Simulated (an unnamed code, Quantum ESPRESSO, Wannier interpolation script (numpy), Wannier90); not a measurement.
# free-standing triangular Cr monolayer, spacing 2.56 A: intrinsic Hall effects, part 2 of 3

Aim: the intrinsic anomalous Hall and Nernst conductivities of free-standing triangular Cr monolayer, spacing 2.56 A, and how far they are converged.

unnamed code; PBE, plane waves, spinors with spin–orbit coupling; Wannier interpolation.

So far. Step 2 (Self-consistent run): The run ends ferromagnetic, in the typed pattern.

### 4. Sums over the zone

Level of this step: Wannier interpolation of PBE plane-wave DFT on spinors with spin-orbit coupling, norm-conserving fully relativistic potentials; rigid bands, intrinsic parts; majority spin along the axis (Wannier interpolation script (numpy)).

Now the model is summed over the zone. Several meshes show the convergence; the finer ones use the symmetry of the state to skip equivalent points.

A script picks the subspace from the projections, lowers the spread by a short descent, and takes spin and orbital operators from the orthonormalised projections. Pairs of states closer than 0.02 eV are damped in the spin and orbital sums (the key broadening serves the optics alone). Meshes are rounded to multiples of the Wannier mesh, and the results are averaged over the point group, which imposes its zeros and equalities. The tops of the windows are set anew from the energies on the Wannier mesh. The cell holds 14.0 Å along the normal, vacuum included. Logs give S/cm of that cell; tables and results give the sheet's conductance, and components with a current or field along the normal have no meaning. The axis is that of the majority spin, which the programs print as a positive magnetization.

Input file berry.in:

```
seed = w
model = projections
fermi_energy = -1.20845
temperature = 300
threads = 2
electrons = 6
moments = 0.000 0.000 1.655
meshes = 72 72 1  156 156 1  234 234 1
reduce_mesh = true
outer_window = -6.62 36.42
frozen_window = -6.62 1.79
subspace_iterations = 15
spread_steps = 150
start = atomic
broadening = 0.2
plane = -0.5 -0.5 -0.0  1 0 0  0 1 0
plane_points = 61
node_window = 0.2
node_mesh = 14
tight_binding_limit = true
bands_file = bands.tsv
path = 0 0 0  0.5 -3.8e-09 0  0.33333334 0.33333333 0  0 0 0
check_window = 1.5
```

Run with:

```sh
$ python berry.py berry.in
```

What it wrote:

```text
Wannier interpolation of Berry-phase quantities

 bands 103, functions 18, k-points 36 (6 6 1), neighbours 8
 states in the outer window: 79 to 94; frozen: 10 to 14
 subspace: Omega_I = 14.1549 A^2 after 15 iterations; least singular value of the projections 3.90e-02; spread descent 150 steps; share on the trial orbitals 0.9399
 total spread 19.0632 A^2
   n      centre (A)                     spread (A^2)
   1   -0.1895    0.1349    6.0995     1.3472
   2   -0.1310    0.1424    6.0930     1.2072
   3   -0.1881    0.1343    7.9015     1.3472
   4   -0.1299    0.1394    7.9092     1.2074
   5    0.6383    0.0990    6.9972     1.4896
   6    0.6496    0.0675    6.9970     1.5087
[...]
sums are averaged over 24 operations of the point group (12 with time reversal)
 Fermi level of the model for 6 electrons at 300 K: -1.1535 eV (+55 meV from the typed one)

 bands on the path within 1.5 eV of the Fermi level: miss against the run's own, r.m.s. 28.8 meV, largest 269 meV (632 levels)
 model ready after 4 s

 anomalous Hall conductivity at the Fermi level (S/cm)
   mesh            T = 0: yz          zx          xy    |  T: yz          zx          xy       seconds   points summed
   72   72    1          0.0         0.0        66.1  |         0.0         0.0        81.6       1.5      5184
  156  156    1          0.0         0.0        46.2  |         0.0         0.0       101.4       0.7      2520
  234  234    1          0.0         0.0        83.3  |         0.0         0.0        92.3       1.4      5292
 mesh 72 72 1: spin Hall z:xy x:yz y:zx      13.9       2.1      -5.6; orbital     959.2    -116.5     253.6; Nernst   0.000   0.000   0.487
 mesh 156 156 1: spin Hall z:xy x:yz y:zx      10.8       2.2      -3.1; orbital     947.1    -114.8     251.1; Nernst   0.000   0.000   1.226
 mesh 234 234 1: spin Hall z:xy x:yz y:zx       9.8       2.2      -3.0; orbital     946.9    -114.8     250.6; Nernst   0.000   0.000   0.786
 without the off-diagonal position elements, mesh 156 156 1, at T:         0.0         0.0        93.4
 largest part removed by the averaging on the shifted mesh 72 72 1 (noise of model and mesh): ahc 0, shc 5, ohc 255

 at the Fermi level, T = 300 K: states below 6.000, density of states 2.118 /eV a cell
 anomalous Nernst conductivity yz zx xy (A/(m K)):     0.000     0.000     0.786
 plasma energies xx yy zz (eV):    4.181    4.181    0.000
 spin moment of the model (muB):    0.000    0.000    2.073
 orbital moment about the atoms (muB):   0.0000   0.0000  -0.0125
 spin Hall conductivity ((hbar/e) S/cm); rows current, columns field
   x         0.0        0.0        0.0
             0.0        0.0        2.2
             0.0        3.0        0.0
   y         0.0        0.0       -2.2
             0.0        0.0        0.0
            -3.0        0.0        0.0
   z         0.0        9.8        0.0
            -9.8        0.0        0.0
             0.0        0.0        0.0
 orbital (atom-centred) Hall conductivity ((hbar/e) S/cm); rows current, columns field
   x         0.0        0.0        0.0
             0.0        0.0     -114.8
             0.0     -250.6        0.0
   y         0.0        0.0      114.8
             0.0        0.0        0.0
           250.6        0.0        0.0
   z         0.0      946.9        0.0
          -946.9        0.0        0.0
             0.0        0.0        0.0
[...]
curvature map on 61 x 61 points: largest |Omega| x y z (A^2)        2.5        4.0       35.1

 touching points of neighbouring bands within 0.2 eV: 1 found (0 s; the search isn't exhaustive)
    k (fractional)              lower band  E-EF (eV)  Chern number
   0.0182   0.1992   0.0000        6       0.127 line or unresolved

 done after 9 s
```

Elapsed: 9.4 s, on 2 threads of Arm Neoverse V2, shared host; peak memory 0.28 GiB.

Counting electrons on the dense mesh moves the Fermi energy by +55 meV from the typed one; the mesh and smearing of the self-consistent run and the miss of the model all enter. All sums of the script use the moved value.

The model follows the run's bands within 1.5 eV of the Fermi energy to 29 meV r.m.s. and 269 meV at worst, inside the 50 and 400 meV that were set as limits.

Wannier model against the run's bands. The electronic bands at the labelled points (eV, zero at the Fermi level of the self-consistent run; # counts the bands kept):

| point | #3 | #4 | #5 | #6 | #7 | #8 | #9 | #10 |
| --- | --- | --- | --- | --- | --- | --- | --- | --- |
| Γ | -1.86 | -0.74 | -0.67 | 0.10 | 0.48 | 0.83 | 0.91 | 1.00 |
| 0.47 of the way | -1.32 | -1.13 | -1.13 | 0.09 | 0.11 | 0.37 | 0.96 | 1.39 |
| M | -1.89 | -0.77 | -0.26 | 0.68 | 1.96 | 2.00 | 2.41 | 2.57 |
| 0.47 of the way | -1.37 | -0.49 | -0.23 | 0.16 | 0.20 | 1.42 | 1.43 | 2.65 |
| K | -0.91 | -0.88 | -0.21 | -0.04 | -0.03 | 0.28 | 0.30 | 2.74 |
| 0.53 of the way | -1.61 | -1.21 | -1.00 | -0.17 | -0.07 | 0.75 | 0.92 | 1.52 |
| Γ | -1.86 | -0.74 | -0.67 | 0.10 | 0.48 | 0.83 | 0.91 | 1.00 |

The same for DFT:

| point | #3 | #4 | #5 | #6 | #7 | #8 | #9 | #10 |
| --- | --- | --- | --- | --- | --- | --- | --- | --- |
| Γ | -1.86 | -0.74 | -0.67 | 0.10 | 0.48 | 0.83 | 0.91 | 1.00 |
| M | -1.89 | -0.77 | -0.26 | 0.68 | 1.96 | 2.00 | 2.41 | 2.57 |
| K | -0.91 | -0.88 | -0.21 | -0.04 | -0.03 | 0.28 | 0.30 | 2.74 |
| Γ | -1.86 | -0.74 | -0.67 | 0.10 | 0.48 | 0.83 | 0.91 | 1.00 |

On the meshes from coarse to fine the Hall conductance at 300 K reads 0.295, 0.367 and 0.334 e²/h. The last step changes it by about 10 %.

On the meshes from coarse to fine the spin Hall component z:xy at 300 K reads 0.050, 0.039 and 0.035 (hbar/e) e²/h. The value is small, and the last step changes it by about 0.004.

T = 300 K, mesh [234, 234, 1]. Anomalous Hall conductivity, xy against shift of the Fermi energy, zero at the neutral filling:

| shift of the Fermi energy (eV) | anomalous Hall conductivity, xy (e²/h) |
| --- | --- |
| -1.50 | -0.142 |
| -1.40 | -1.33 |
| -1.30 | -0.228 |
| -1.20 | -0.14 |
| -1.10 | 0.111 |
| -1.00 | 0.506 |
| -0.90 | 0.275 |
| -0.80 | 0.944 |
| -0.65 | 1.60 |
| -0.55 | 0.948 |
| -0.45 | -0.304 |
| -0.35 | -0.335 |
| -0.25 | -0.263 |
| -0.15 | 0.145 |
| -0.05 | 0.558 |
| 0.00 | 0.334 |
| 0.05 | 0.158 |
| 0.15 | -0.808 |
| 0.25 | -0.546 |
| 0.35 | 0.045 |
| 0.45 | 0.027 |
| 0.55 | -0.349 |
| 0.65 | -0.458 |
| 0.80 | -0.766 |
| 0.90 | -0.661 |
| 1.00 | -0.342 |
| 1.10 | 0.067 |
| 1.20 | -0.516 |
| 1.30 | -0.291 |
| 1.40 | -0.24 |
| 1.50 | -0.243 |

T = 300 K, mesh [234, 234, 1]. Spin Hall conductivity, z:xy against shift of the Fermi energy, zero at the neutral filling:

| shift of the Fermi energy (eV) | spin Hall conductivity, z:xy ((hbar/e) e²/h) |
| --- | --- |
| -1.50 | 0.012 |
| -1.35 | 0.234 |
| -1.20 | -0.036 |
| -1.05 | -0.112 |
| -0.95 | -0.274 |
| -0.80 | -0.289 |
| -0.65 | 0.425 |
| -0.50 | 0.517 |
| -0.35 | -0.005 |
| -0.20 | -0.241 |
| -0.05 | 0.079 |
| 0.00 | 0.035 |
| 0.05 | 0.002 |
| 0.20 | -0.165 |
| 0.35 | -0.043 |
| 0.50 | -0.055 |
| 0.65 | -0.29 |
| 0.80 | -0.363 |
| 0.95 | -0.1 |
| 1.05 | 0.081 |
| 1.20 | 0.175 |
| 1.35 | 0.059 |
| 1.50 | 0.075 |

Sign(Ω) log10(1 + |Ω|/Å²), Ω along z of the filled states over k along [1.0, 0.0, 0.0] and k along [0.0, 1.0, 0.0].

Ten even steps from '_' (-0.67) to '@' (0.43), each cell a mean:
```
**++++++******::++##**++++++************++--..--++**********
****++++****####**####**++++**********++**++----++**********
****++++++************##************++++******==++##********
**********##************####******++++++++++**++__==##******
++++********++++******##########**++++++==----====--##**++++
__++++****++++==--==++**##%%******++++++==..__--**####**++__
==++++********++====++++++++++++++****++++++----++********==
++++++********++==**************++++****++++++==++++----==++
++++**********++==**++++++++++++**++++++**++++++**====++++++
**************==++**++++++++++++++++++++==++++****++++******
****************++****++++++**++++++++**++++++**##**********
**********++******++****++++++**++++++**++==++++************
********************++****++++++++++++****++**++++****++****
##****##%%************++++**++++++++++****++++++++********##
####@@%%##**####********++++****++**********++++++++********
++**********##++******++++++++++++++**********++++++++++++++
__********##%%++==##******++++==--==++++####************++__
++****##--++@@@@%%##********++====++++++++++****************
++******--__**####**************++==++++++++++**++******++++
++++******%%@@##******************++++++++++++++**********++
++++++****##@@%%##****++++**********++==++++++++++**********
**++++++****%%####**++++++++**********++==--::--++++********
```
Columns: k along [1.0, 0.0, 0.0] from -0.5 to 0.5; rows upwards: k along [0.0, 1.0, 0.0] from -0.5 to 0.5.

### 5. The same on the program's own minimised functions

The Hall conductivity doesn't hang on the choice of functions if both span the same states, so a second set is a check.

Input file berry.in:

```
seed = w
model = tb_file
fermi_energy = -1.20845
temperature = 300
threads = 2
electrons = 6
moments = 0.000 0.000 1.655
meshes = 72 72 1  156 156 1
all_quantities = false
reduce_mesh = true
bands_file = bands.tsv
path = 0 0 0  0.5 -3.8e-09 0  0.33333334 0.33333333 0  0 0 0
check_window = 1.5
```

Run with:

```sh
$ python berry.py berry.in
```

What it wrote:

```text
Wannier interpolation of Berry-phase quantities

 model read from w_tb: 18 functions, 43 lattice vectors, mesh 6 6 1
 total spread 18.6077 A^2
   n      centre (A)                     spread (A^2)
   1    0.2380   -0.4138    7.5073     1.2613
   2    0.2558   -0.4178    7.5132     1.2300
   3    0.4773   -0.0007    6.4923     1.2613
   4    0.4896    0.0140    6.4871     1.2300
   5   -0.2394   -0.4129    6.4922     1.2613
   6   -0.2561    0.4175    6.4869     1.2300
[...]
sums are averaged over 24 operations of the point group (12 with time reversal)
 Fermi level of the model for 6 electrons at 300 K: -1.1697 eV (+39 meV from the typed one)

 bands on the path within 1.5 eV of the Fermi level: miss against the run's own, r.m.s. 15.7 meV, largest 59 meV (629 levels)
 model ready after 0 s

 anomalous Hall conductivity at the Fermi level (S/cm)
   mesh            T = 0: yz          zx          xy    |  T: yz          zx          xy       seconds   points summed
   72   72    1          0.0         0.0       201.7  |         0.0         0.0        99.8       0.6      5184
  156  156    1          0.0         0.0       153.9  |         0.0         0.0       142.8       0.3      2520
 largest part removed by the averaging on the shifted mesh 72 72 1 (noise of model and mesh): ahc 0

 at the Fermi level, T = 300 K: states below 6.000, density of states 1.922 /eV a cell
 anomalous Nernst conductivity yz zx xy (A/(m K)):     0.000     0.000     1.390

[...]
done after 1 s
```

Wall time 1.5 s (2 threads); peak memory 0.08 GiB; 2.4 s of CPU time.

Numbers from this step:

```
miss along the path near the Fermi energy, r.m.s. : 0.01573 eV
total spread                                      : 18.61 Å²
```

On the same mesh the Hall value goes from 0.367 to 0.516 e²/h, a change of 41 %, so this choice matters. The Nernst value goes from 1.7 to 1.9 nA/K.

(Continued in part 3 of 3.)

[Logs and program files are shortened in this print: banners, set-up blocks, solver, clock and traceback lines can be left out without a mark of their own.]

[Logs are printed without paths, hosts, clocks, repeated set-up lines and the standing remarks that a program may print on its own settings, such as how far it seeks lower states.]

[Hosts, paths, dates, database ids (printed as entryN), source tags and the programs' standing remarks are cut or masked in the printed files.]

[Where a cell is said to come from a database of computed structures, the database is the Materials Project.]

[Lattice constants of own cells that a recipe calls measured were typed without a cited source.]

[This study's Quantum ESPRESSO runs used version 7.5.]
